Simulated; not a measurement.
## Zr2Fe (I4/mcm): electron–phonon coupling and resistivity

Aim: how strongly do electrons couple to phonons in Zr2Fe (I4/mcm), and what resistivity does that give?

Calculated with an electronic-structure code; DFT PBEsol, scalar-relativistic, plane waves, PAW; PAW set soft_1.

## 1. Set-up

The structure is tetragonal, space group I4/mcm (No. 140). Conventional cell: a = 6.385 Å, b = 6.385 Å, c = 5.596 Å, α = 90.00°, β = 90.00°, γ = 90.00°. Nearest to Zr lie 4 Fe at 2.75 Å. Nearest to Fe lie 8 Zr at 2.75 Å and 2 Fe at 2.80 Å. Farther neighbours are not listed.

## 2. Relaxation

Lattice constant and positions set the bands and the force constants, so the cell is relaxed first.

File input.yaml:

```yaml
crystal:
  lattice:
    - [-3.1925, 3.1925, 2.798]
    - [3.1925, -3.1925, 2.798]
    - [3.1925, 3.1925, -2.798]
  atoms:
    - { symbol: Zr, position: [0.6728, 0.1728, 0.8456] }
    - { symbol: Zr, position: [0.1728, 0.3272, 0.5] }
    - { symbol: Zr, position: [0.3272, 0.8272, 0.1544] }
    - { symbol: Zr, position: [0.8272, 0.6728, 0.5] }
    - { symbol: Fe, position: [0.25, 0.25, 0.0] }
    - { symbol: Fe, position: [0.75, 0.75, 0.0] }
kpoints:
  mp_grid: { grid: [6, 6, 6] }
hamiltonian:
  xc: pbesol
  pseudopotentials: { kind: paw, paw: { folder: soft_1 }, xc_functional: pbe }
scf:
  occupations: { method: gaussian, width: 0.1 }
output:
  forces: true
  stress: true
  eigenvalues: true
relax:
  adjacent_minimum: "off"
  f_tol: 0.005
  max_steps: 80
  cell: { stress_tol: 0.05 }
```

On the command line:

```sh
> dft run input.yaml --threads 8 --pin off --max-ram 20480MiB --backend cpu --events-out ev --progress --plain --runs-dir out
```

Numbers of over 12 decimals in the logs are rounded to 6 here.

The program printed:

```text
Engine: dft, aarch64-unknown-linux-gnu
Pseudopotentials: kind: paw
Pseudopotential: Zr, paw, valence charge 12, recommended cutoff 420 eV (normal), soft_1/Zr.paw
Pseudopotential: Fe, paw, valence charge 16, recommended cutoff 420 eV (normal), soft_1/Fe.paw
Functional definition: PBEsol
  exchange = pbesol_x
  correlation = pbesol_c
Crystal: 6 atoms, lattice volume = 114.069 Å³
Basis set: ecut = 420 eV, 2217 PW (Γ), exchange–correlation on 72×72×72 points (8 copies of the dense FFT grid, shifted against one another)
Bands: 48, of which v1, the nominal top of the filled ones, is band 40 counted from 1 (39 counted from 0)
Symmetry: 16 space group operations
Space group: I4/mcm (ITA 140), of the structure as read, at distance tolerance 4.8e-5 Å
k-points: 30 of 216
Non-local potential: Zr, projectors of the file, l = 0: 3, l = 1: 2, l = 2: 2, l = 3: 1
Non-local potential: Fe, projectors of the file, l = 0: 3, l = 1: 2, l = 2: 3, l = 3: 1
PAW form: soft (Blöchl's): semilocal exchange-correlation on the pseudo side does not see the compensation charge
PAW frozen core: Zr, regenerated for the run's functional, and the local potential with it (the file was generated under x = pbe(κ = 0.804, μ = 0.219515), c = pbe(β = 0.066725))
PAW frozen core: Fe, regenerated for the run's functional, and the local potential with it (the file was generated under x = pbe(κ = 0.804, μ = 0.219515), c = pbe(β = 0.066725))
PAW one-centre angular grid: Zr, 590 points (default); XC on 64 Gauss nodes
PAW one-centre angular grid: Fe, 590 points (default); XC on 64 Gauss nodes
Initial density: superposition of atomic densities (chi_scale 0.1, normalization cell, long waves kept (reshape's long-wave potential 0.00 eV rms))
Initial wavefunctions: pseudopotential atomic-orbital guess
Functional: x = pbesol(κ = 0.804, μ = 0.123457), c = pbesol(β = 0.046)
SCF iter   1: F=—  HF=-25415.339130 eV  |F-HF|=—  |Δ(HF+E_count)|=         —  Δρ=1.69e-1  dr2=3.04e1  ethr=3.10e-3  ⟨swp⟩=5.0  Hψ=4802  notcnv=0
preconditioner: auto → Kerker (q_TF=auto, 2.572 Å⁻¹)  [metal: Δε(μ)=0.025 eV  Ē_g=2.963 eV  σ=0.100 eV  W_gap=0.14  n_scr=34 (ndim 8)  ℏωp=19.7 eV  f_vac=0.000  D(μ)=6.82/eV (n_scr^D=70)]
SCF iter   2: F=—  HF=-25413.508016 eV  |F-HF|=—  |Δ(HF+E_count)|=    1.83e0  Δρ=6.50e-2  dr2=4.24e0  ethr=3.10e-3  ⟨swp⟩=2.1  Hψ=2295  notcnv=0  defer=38
SCF iter   3: F=—  HF=-25413.151830 eV  |F-HF|=—  |Δ(HF+E_count)|=   3.56e-1  Δρ=8.31e-3  dr2=1.05e-1  ethr=3.10e-3  ⟨swp⟩=2.1  Hψ=1985  notcnv=0  defer=38
SCF iter   4: F=—  HF=-25413.151958 eV  |F-HF|=—  |Δ(HF+E_count)|=   1.29e-4  Δρ=2.12e-3  dr2=1.10e-2  ethr=1.32e-4  ⟨swp⟩=2.0  Hψ=1854  notcnv=0  defer=37
SCF iter   5: F=—  HF=-25413.151088 eV  |F-HF|=—  |Δ(HF+E_count)|=   8.71e-4  Δρ=6.69e-4  dr2=3.36e-4  ethr=1.38e-5  ⟨swp⟩=2.0  Hψ=1865  notcnv=0  defer=37
SCF iter   6: F=—  HF=-25413.150986 eV  |F-HF|=—  |Δ(HF+E_count)|=   1.01e-4  Δρ=4.18e-4  dr2=1.75e-4  ethr=4.20e-7  ⟨swp⟩=2.0  Hψ=2613  notcnv=0  defer=37
SCF iter   7: F=—  HF=-25413.150976 eV  |F-HF|=—  |Δ(HF+E_count)|=   1.04e-5  Δρ=7.28e-5  dr2=3.35e-6  ethr=2.18e-7  ⟨swp⟩=1.2  Hψ=1410  notcnv=0  defer=37
SCF iter   8: F=—  HF=-25413.150977 eV  |F-HF|=—  |Δ(HF+E_count)|=   1.06e-6  Δρ=2.40e-5  dr2=6.48e-7  ethr=4.19e-9  ⟨swp⟩=2.0  Hψ=1905  notcnv=0  defer=37
SCF iter   9: F=-25413.150977 eV  HF=-25413.150977 eV  |F-HF|=5.03e-9  |Δ(HF+E_count)|=   3.44e-8  Δρ=3.18e-6  dr2=1.02e-8  ethr=1.25e-10  ⟨swp⟩=8.6  Hψ=5916  notcnv=0
SCF 1 converged in 9 iterations: F = -25413.150977 eV  dr2 = 1.02e-8
  greatest PAW one-centre occupation: 1.000 electrons in one spin orbital (limit 2), on the Fe atom at site 5 (counted from 0), in its partial waves of l = 0
relax step   1: F+E_penalty+E_count = -25413.15097699 eV  Δ(F+E_penalty+E_count) = +0.000e0 eV  max|allowed force component| = 3.573e-1 eV/Å  Δτ_max = 0.0000 Å  P = -7.903 GPa  Ω = 114.069 Å³  (9 SCF iters, dr2 threshold 1.00e-7 eV, accepted)
Crystal: 6 atoms, lattice volume = 101.223 Å³
Basis set: ecut = 420 eV, 1993 PW (Γ), exchange–correlation on 72×72×72 points (8 copies of the dense FFT grid, shifted against one another)
Initial density: handed on by an earlier stage of this run
Initial wavefunctions: those handed on with the density
iter 1 solved again at ethr=4.80e-4 eV; its pass at ethr=3.10e-3 eV (dr2=3.84e-1 eV) is discarded
SCF iter   1: F=—  HF=-25413.166148 eV  |F-HF|=—  |Δ(HF+E_count)|=         —  Δρ=1.31e-2  dr2=3.77e-1  ethr=4.80e-4  ⟨swp⟩=1.0  Hψ=7588  notcnv=0
preconditioner: auto → Kerker (q_TF=auto, 2.623 Å⁻¹)  [metal: Δε(μ)=0.048 eV  Ē_g=13.625 eV  σ=0.100 eV  W_gap=0.27  n_scr=34 (ndim 8)  ℏωp=27.6 eV  f_vac=0.000  D(μ)=5.06/eV (n_scr^D=46)]
SCF iter   2: F=—  HF=-25413.123570 eV  |F-HF|=—  |Δ(HF+E_count)|=   4.26e-2  Δρ=8.80e-3  dr2=1.96e-1  ethr=4.72e-4  ⟨swp⟩=1.2  Hψ=1448  notcnv=0
SCF iter   3: F=—  HF=-25413.088461 eV  |F-HF|=—  |Δ(HF+E_count)|=   3.51e-2  Δρ=1.29e-3  dr2=1.27e-3  ethr=2.45e-4  ⟨swp⟩=2.1  Hψ=2043  notcnv=0
SCF iter   4: F=—  HF=-25413.088715 eV  |F-HF|=—  |Δ(HF+E_count)|=   2.54e-4  Δρ=5.87e-4  dr2=4.21e-4  ethr=1.59e-6  ⟨swp⟩=2.1  Hψ=2364  notcnv=0
SCF iter   5: F=—  HF=-25413.088634 eV  |F-HF|=—  |Δ(HF+E_count)|=   8.17e-5  Δρ=2.73e-4  dr2=7.64e-5  ethr=5.26e-7  ⟨swp⟩=2.0  Hψ=1865  notcnv=0
SCF iter   6: F=—  HF=-25413.088633 eV  |F-HF|=—  |Δ(HF+E_count)|=   4.99e-7  Δρ=9.25e-5  dr2=9.14e-6  ethr=9.55e-8  ⟨swp⟩=2.0  Hψ=1806  notcnv=0
SCF iter   7: F=-25413.088633 eV  HF=-25413.088633 eV  |F-HF|=3.00e-7  |Δ(HF+E_count)|=   3.47e-7  Δρ=2.02e-5  dr2=3.79e-7  ethr=7.50e-10  ⟨swp⟩=4.0  Hψ=5860  notcnv=0
the search or the solves at the SCF's close seem to have found levels that the self-consistency loop had missed (the run counts 1). By its estimate they hold under 1e-12 electrons; where the run keeps them, the occupations were computed again with them
SCF 2 converged in 7 iterations: F = -25413.088633 eV  dr2 = 3.79e-7
relax step   2: F+E_penalty+E_count = -25413.08863266 eV  Δ(F+E_penalty+E_count) = +6.234e-2 eV  max|allowed force component| = 5.890e-1 eV/Å  Δτ_max = 0.1194 Å  P = +11.188 GPa  Ω = 101.223 Å³  energy of the carried Pulay correction = +2.542e-3 eV  (7 SCF iters, dr2 threshold 6.00e-7 eV, rejected (line search))
Crystal: 6 atoms, lattice volume = 108.610 Å³
Basis set: ecut = 420 eV, 2113 PW (Γ), exchange–correlation on 72×72×72 points (8 copies of the dense FFT grid, shifted against one another)
iter 1 solved again at ethr=4.15e-4 eV; its pass at ethr=3.10e-3 eV (dr2=3.32e-1 eV) is discarded
SCF iter   1: F=—  HF=-25413.434463 eV  |F-HF|=—  |Δ(HF+E_count)|=         —  Δρ=1.11e-2  dr2=3.30e-1  ethr=4.15e-4  ⟨swp⟩=1.0  Hψ=6753  notcnv=0
preconditioner: auto → Kerker (q_TF=auto, 2.593 Å⁻¹)  [metal: Δε(μ)=0.024 eV  Ē_g=2.932 eV  σ=0.100 eV  W_gap=0.13  n_scr=34 (ndim 8)  ℏωp=20.2 eV  f_vac=0.000  D(μ)=6.29/eV (n_scr^D=70)]
SCF iter   2: F=—  HF=-25413.408507 eV  |F-HF|=—  |Δ(HF+E_count)|=   2.60e-2  Δρ=6.99e-3  dr2=1.39e-1  ethr=4.12e-4  ⟨swp⟩=1.0  Hψ=1440  notcnv=0
SCF iter   3: F=—  HF=-25413.390028 eV  |F-HF|=—  |Δ(HF+E_count)|=   1.85e-2  Δρ=6.58e-4  dr2=4.24e-4  ethr=1.74e-4  ⟨swp⟩=2.2  Hψ=1702  notcnv=0
SCF iter   4: F=—  HF=-25413.390248 eV  |F-HF|=—  |Δ(HF+E_count)|=   2.20e-4  Δρ=4.33e-4  dr2=2.19e-4  ethr=5.30e-7  ⟨swp⟩=2.1  Hψ=2654  notcnv=0
SCF iter   5: F=—  HF=-25413.390234 eV  |F-HF|=—  |Δ(HF+E_count)|=   1.46e-5  Δρ=2.66e-4  dr2=8.35e-5  ethr=2.74e-7  ⟨swp⟩=2.0  Hψ=1708  notcnv=0
SCF iter   6: F=—  HF=-25413.390231 eV  |F-HF|=—  |Δ(HF+E_count)|=   2.95e-6  Δρ=9.03e-5  dr2=1.32e-5  ethr=1.04e-7  ⟨swp⟩=1.0  Hψ=1441  notcnv=0
SCF iter   7: F=—  HF=-25413.390234 eV  |F-HF|=—  |Δ(HF+E_count)|=   3.25e-6  Δρ=1.67e-5  dr2=2.80e-7  ethr=1.65e-8  ⟨swp⟩=1.2  Hψ=1445  notcnv=0
SCF iter   8: F=—  HF=-25413.390232 eV  |F-HF|=—  |Δ(HF+E_count)|=   2.39e-6  Δρ=2.38e-6  dr2=8.08e-9  ethr=3.50e-10  ⟨swp⟩=2.0  Hψ=2290  notcnv=0
SCF iter   9: F=—  HF=-25413.390232 eV  |F-HF|=—  |Δ(HF+E_count)|=   1.23e-9  Δρ=5.22e-7  dr2=1.99e-10  ethr=1.01e-11  ⟨swp⟩=2.2  Hψ=2244  notcnv=0
SCF iter  10: F=-25413.390232 eV  HF=-25413.390232 eV  |F-HF|=3.64e-11  |Δ(HF+E_count)|=  5.09e-11  Δρ=2.08e-7  dr2=4.13e-11  ethr=1.00e-12  ⟨swp⟩=4.3  Hψ=5292  notcnv=0
SCF 3 converged in 10 iterations: F = -25413.390232 eV  dr2 = 4.13e-11
relax step   3: F+E_penalty+E_count = -25413.39023153 eV  Δ(F+E_penalty+E_count) = -2.393e-1 eV  max|allowed force component| = 1.505e-1 eV/Å  Δτ_max = 0.0323 Å  P = -1.470 GPa  Ω = 108.610 Å³  energy of the carried Pulay correction = +1.044e-3 eV  (10 SCF iters, accepted)
[...]
relax step   4: F+E_penalty+E_count = -25413.39045268 eV  Δ(F+E_penalty+E_count) = -2.212e-4 eV  max|allowed force component| = 2.018e-1 eV/Å  Δτ_max = 0.0595 Å  P = -0.144 GPa  Ω = 108.415 Å³  energy of the carried Pulay correction = +1.083e-3 eV  (8 SCF iters, dr2 threshold 6.00e-7 eV, accepted)
[...]
relax step   5: F+E_penalty+E_count = -25413.40959664 eV  Δ(F+E_penalty+E_count) = -1.914e-2 eV  max|allowed force component| = 8.507e-3 eV/Å  Δτ_max = 0.0354 Å  P = +0.009 GPa  Ω = 107.795 Å³  energy of the carried Pulay correction = +1.205e-3 eV  (6 SCF iters, dr2 threshold 6.00e-7 eV, accepted)
[...]
relax step   6: F+E_penalty+E_count = -25413.40962361 eV  Δ(F+E_penalty+E_count) = -2.697e-5 eV  max|allowed force component| = 8.450e-5 eV/Å  Δτ_max = 0.0013 Å  P = +0.001 GPa  Ω = 107.817 Å³  energy of the carried Pulay correction = +1.200e-3 eV  (6 SCF iters, dr2 threshold 4.52e-9 eV, accepted)
Initial wavefunctions: pseudopotential atomic-orbital guess (no wavefunctions were taken with the density)
iter 1 solved again at ethr=6.98e-7 eV; its pass at ethr=3.10e-3 eV (dr2=5.58e-4 eV) is discarded
SCF iter   1: F=—  HF=-25413.408419 eV  |F-HF|=—  |Δ(HF+E_count)|=         —  Δρ=7.33e-5  dr2=1.24e-6  ethr=6.98e-7  ⟨swp⟩=3.0  Hψ=8084  notcnv=0
eigensolver tolerance schedule: the retry pair's looser diagonalisation over-reported the residual by 450.91 of it (diagonalisation noise at 0.11 of the residual, at the tolerance the schedule requests for it); recorded, not acted on — ethr = c·dr2/N_el stays at c = 1.0e-1
SCF iter   2: F=—  HF=-25413.408416 eV  |F-HF|=—  |Δ(HF+E_count)|=   3.16e-6  Δρ=5.74e-5  dr2=1.91e-6  ethr=1.54e-9  ⟨swp⟩=2.0  Hψ=2637  notcnv=0
SCF iter   3: F=—  HF=-25413.408416 eV  |F-HF|=—  |Δ(HF+E_count)|=   2.62e-7  Δρ=1.14e-5  dr2=1.51e-7  ethr=1.54e-9  ⟨swp⟩=2.0  Hψ=1764  notcnv=0
SCF iter   4: F=—  HF=-25413.408416 eV  |F-HF|=—  |Δ(HF+E_count)|=   1.85e-8  Δρ=5.40e-6  dr2=4.12e-8  ethr=1.89e-10  ⟨swp⟩=1.8  Hψ=1521  notcnv=0
SCF iter   5: F=—  HF=-25413.408416 eV  |F-HF|=—  |Δ(HF+E_count)|=   3.35e-9  Δρ=1.57e-6  dr2=4.08e-9  ethr=5.16e-11  ⟨swp⟩=1.0  Hψ=1440  notcnv=0
SCF iter   6: F=-25413.408416 eV  HF=-25413.408416 eV  |F-HF|=3.27e-11  |Δ(HF+E_count)|=  4.73e-11  Δρ=2.04e-7  dr2=1.41e-11  ethr=1.00e-12  ⟨swp⟩=3.9  Hψ=5607  notcnv=0
SCF 7 converged in 6 iterations: F = -25413.408416 eV  dr2 = 1.41e-11
relax step   7: F+E_penalty+E_count = -25413.40841560 eV  Δ(F+E_penalty+E_count) = +1.208e-3 eV  max|allowed force component| = 1.468e-5 eV/Å  Δτ_max = 0.0000 Å  P = +0.006 GPa  Ω = 107.817 Å³  stress off target by 1.14e-2 GPa  SCF on the basis re-selected at this cell (its energy is not comparable with the rows above)  (6 SCF iters)
basis re-selected at this cell: Δ(F+E_penalty+E_count) = +1.208e-3 eV, ΔP = +0.005 GPa vs the last step (what re-selecting the basis moved, of the pressure what is left beyond the Pulay correction that the steps carried, after the strain that the cell walked since its last selection, with what the two solves' SCF thresholds leave and, on support functions, any second-order correction that the steps lacked; it is no m [...]
SCF converged after 6 iterations
Free energy (F): -25413.408416 eV
Harris-Foulkes:  -25413.408416 eV  (|F-HF|=3.27e-11)
Internal energy: -25413.377240 eV  (E = F + TS)
E sigma→0 (E₀):  -25413.392828 eV
Entropy (-TS):   -0.031176 eV (-5.196 meV/atom)
Fermi energy:    15.674323 eV
--- Per-component energies (eV) ---
  E_band       = -792.335993
  E_kinetic    = 1942.527364
  E_local      = -8029.457564  (includes V_loc(G=0)·N_el)
  E_nonlocal   = 886.250472
  E_hartree    = 3231.084772
  E_xc         = -838.798312
  E_vxc        = -1018.904785  (∫ρ·V_xc dr)
  E_paw        = -14342.327039  (= ΣΔE_a)
  E_vpaw       = -1034.918942  (= ΣTr[D̂ρ^β])
  E_aug_tail   = -0.002049  (compensation charges beyond the density's cutoff)
  E_ewald      = -8263.676172
  E_core_change = 1.021288  (= ΣΔE_core)
  E_smearing   = -0.031176  (= −TS)
  E_closure    = 0.000000  (closes the sum)
  Σ components = -25413.408416   (vs F -25413.408416, Δ=0.00e0)
--- Forces (eV/Å), atoms counted from 1 ---
  atom   1  Zr     0.00001468     0.00001468     0.00000000
  atom   2  Zr    -0.00001468     0.00001468    -0.00000000
  atom   3  Zr    -0.00001468    -0.00001468    -0.00000000
  atom   4  Zr     0.00001468    -0.00001468     0.00000000
  atom   5  Fe    -0.00000000    -0.00000000     0.00000000
  atom   6  Fe    -0.00000000     0.00000000     0.00000000
  max |Σ_I F_I| component: 8.33e-17 eV/Å
--- Stress (GPa, compression-positive) ---
        0.003020       0.000000      -0.000000
        0.000000       0.003020       0.000000
       -0.000000      -0.000000       0.011387
  P = ⅓ Tr σ = 0.0058 GPa (0.058 kbar)
--- Band table (eV; the first three rows and the last of 30) ---
  k-point 0: bands = [... 36 lower, 15.4129, 15.4129, 15.8657, 16.5928, 16.5928, 16.7230, 16.7822, 16.7879, ... 4 higher]
  k-point 1: bands = [... 36 lower, 15.2051, 15.6543, 15.7971, 15.9940, 16.2627, 16.3526, 16.5402, 16.6266, ... 4 higher]
  k-point 2: bands = [... 36 lower, 15.0660, 15.3066, 15.3738, 15.5995, 16.1501, 16.2264, 16.2527, 16.4646, ... 4 higher]
  k-point 29: bands = [... 36 lower, 14.3329, 14.8570, 15.0884, 15.7502, 15.7502, 16.0169, 16.0999, 17.0743, ... 4 higher]
--- Relaxed structure (6 steps of the walk, 5 accepted, 1 SCFs on fresh bases) ---
  F+E_penalty+E_count = -25413.40841560 eV   max|allowed force component| = 1.468e-5 eV/Å   (the final SCF, on the basis selected at the relaxed cell)
  cell:  # Å, volume = 107.8170 Å³
    - [-3.091662, 3.091662, 2.819963]
    - [3.091662, -3.091662, 2.819963]
    - [3.091662, 3.091662, -2.819963]
  atoms:
    - { symbol: Zr, position: [0.679201, 0.179201, 0.858402] }
    - { symbol: Zr, position: [0.179201, 0.320799, 0.500000] }
    - { symbol: Zr, position: [0.320799, 0.820799, 0.141598] }
    - { symbol: Zr, position: [0.820799, 0.679201, 0.500000] }
    - { symbol: Fe, position: [0.25, 0.25, 4.499821076094891e-19] }
    - { symbol: Fe, position: [0.750000, 0.750000, 4.499821076094891e-19] }
```

Run time: 12 s. Hardware: 8 threads of Arm Neoverse V1, shared host; peak memory 0.64 GiB.

This run has no spin polarisation, although Fe can carry a moment.

Step by step:

```tsv
step	energy less that of the first step (eV)	largest force component (eV/Å)	pressure (GPa)	volume (Å³)
1	0.0000	0.3573	-7.90	114.07
2	0.0623	0.5890	11.19	101.22
3	-0.2393	0.1505	-1.47	108.61
4	-0.2395	0.2018	-0.14	108.41
5	-0.2586	0.0085	0.01	107.79
6	-0.2586	0.0001	0.00	107.82
7*	-0.2574	0.0000	0.01	107.82
```

Relaxation steps marked * repeat the geometry before them on a plane-wave basis chosen anew for their cell, so energy and pressure can jump there. Relaxation step 2 was tried and not accepted.

Forces are held to the 16 operations that the run works with; a distortion that breaks them can't arise in this run.

```tsv
conventional cell, symmetrised	before	after	change
a (Å)	6.385	6.183	-3.2 %
b (Å)	6.385	6.183	-3.2 %
c (Å)	5.596	5.640	+0.8 %
volume (Å³/atom)	19.01	17.97	-5.5 %
```

The atoms that moved most (Å, as changes of fractional coordinates times the final cell):

```tsv
atom	dx	dy	dz	length
Zr3	-0.040	-0.040	0.000	0.056
Zr2	-0.040	0.040	0.000	0.056
Zr1	0.040	0.040	0.000	0.056
Zr4	0.040	-0.040	0.000	0.056
```

This step gave:

| Quantity | Value |
| --- | --- |
| pressure | 0.005809 GPa |
| volume per atom | 17.97 Å³/atom |
| metallic on mesh | yes |
| gap on the k-mesh | 0 eV |

The largest force is now 1.5e-5 eV/Å and the largest stress component 0.011 GPa.

## 3. Relaxing tightly for phonons

No force is left; the cell is relaxed once more with another smearing and tight thresholds.

input.yaml, the sections that differ from step 2:

```yaml
crystal:
  lattice:
    - [-3.0916617848, 3.0916617848, 2.8199627216]
    - [3.0916617848, -3.0916617848, 2.8199627216]
    - [3.0916617848, 3.0916617848, -2.8199627216]
  atoms:
    - { symbol: Zr, position: [0.6792007807, 0.1792007807, 0.8584015614] }
    - { symbol: Zr, position: [0.1792007807, 0.3207992193, 0.5] }
    - { symbol: Zr, position: [0.3207992193, 0.8207992193, 0.1415984386] }
    - { symbol: Zr, position: [0.8207992193, 0.6792007807, 0.5] }
    - { symbol: Fe, position: [0.25, 0.25, 0.0] }
    - { symbol: Fe, position: [0.75, 0.75, 0.0] }
scf:
  occupations: { method: methfessel_paxton, width: 0.2 }
relax:
  adjacent_minimum: "off"
  f_tol: 0.001
  max_steps: 60
  cell: { stress_tol: 0.01 }
# kpoints, hamiltonian, output: as in step 2
```

The program printed:

```text
[the first part of the log is left out]
  E_closure    = -0.000000  (closes the sum)
  Σ components = -25413.391945   (vs F -25413.391945, Δ=0.00e0)
[...]
--- Stress (GPa, compression-positive) ---
       -0.001311      -0.000000       0.000000
       -0.000000      -0.001311       0.000000
        0.000000       0.000000       0.002294
  P = ⅓ Tr σ = -0.0001 GPa (-0.001 kbar)
--- Band table (eV; the first three rows and the last of 30) ---
[...]
--- Relaxed structure (5 steps of the walk, 4 accepted, 1 SCFs on fresh bases) ---
[...]
cell:  # Å, volume = 107.8147 Å³
    - [-3.090459, 3.090459, 2.822096]
    - [3.090459, -3.090459, 2.822096]
    - [3.090459, 3.090459, -2.822096]
  atoms:
    - { symbol: Zr, position: [0.679391, 0.179391, 0.858781] }
    - { symbol: Zr, position: [0.179391, 0.320609, 0.5] }
    - { symbol: Zr, position: [0.320609, 0.820609, 0.141219] }
    - { symbol: Zr, position: [0.820609, 0.679391, 0.5] }
    - { symbol: Fe, position: [0.25, 0.25, 0] }
    - { symbol: Fe, position: [0.750000, 0.750000, 0] }
```

Wall time 8.7 s (8 threads); peak memory 0.61 GiB; 63 s of CPU time.

Little changed from the start: no atom moved by 0.005 Å and no cell edge by 0.1 %.

Numbers from this step:

```
pressure : -1.09e-4 GPa
```

The largest force is now 5.1e-6 eV/Å and the largest stress component 0.0023 GPa, small enough for phonons.

[end of part 1 of 3]

[Logs are printed without paths, hosts, clocks, repeated set-up lines and the standing remarks that a program may print on its own settings, such as how far it seeks lower states.]

[Hosts, paths, dates, database ids (printed as entryN), source tags and the programs' standing remarks are cut or masked in the printed files.]
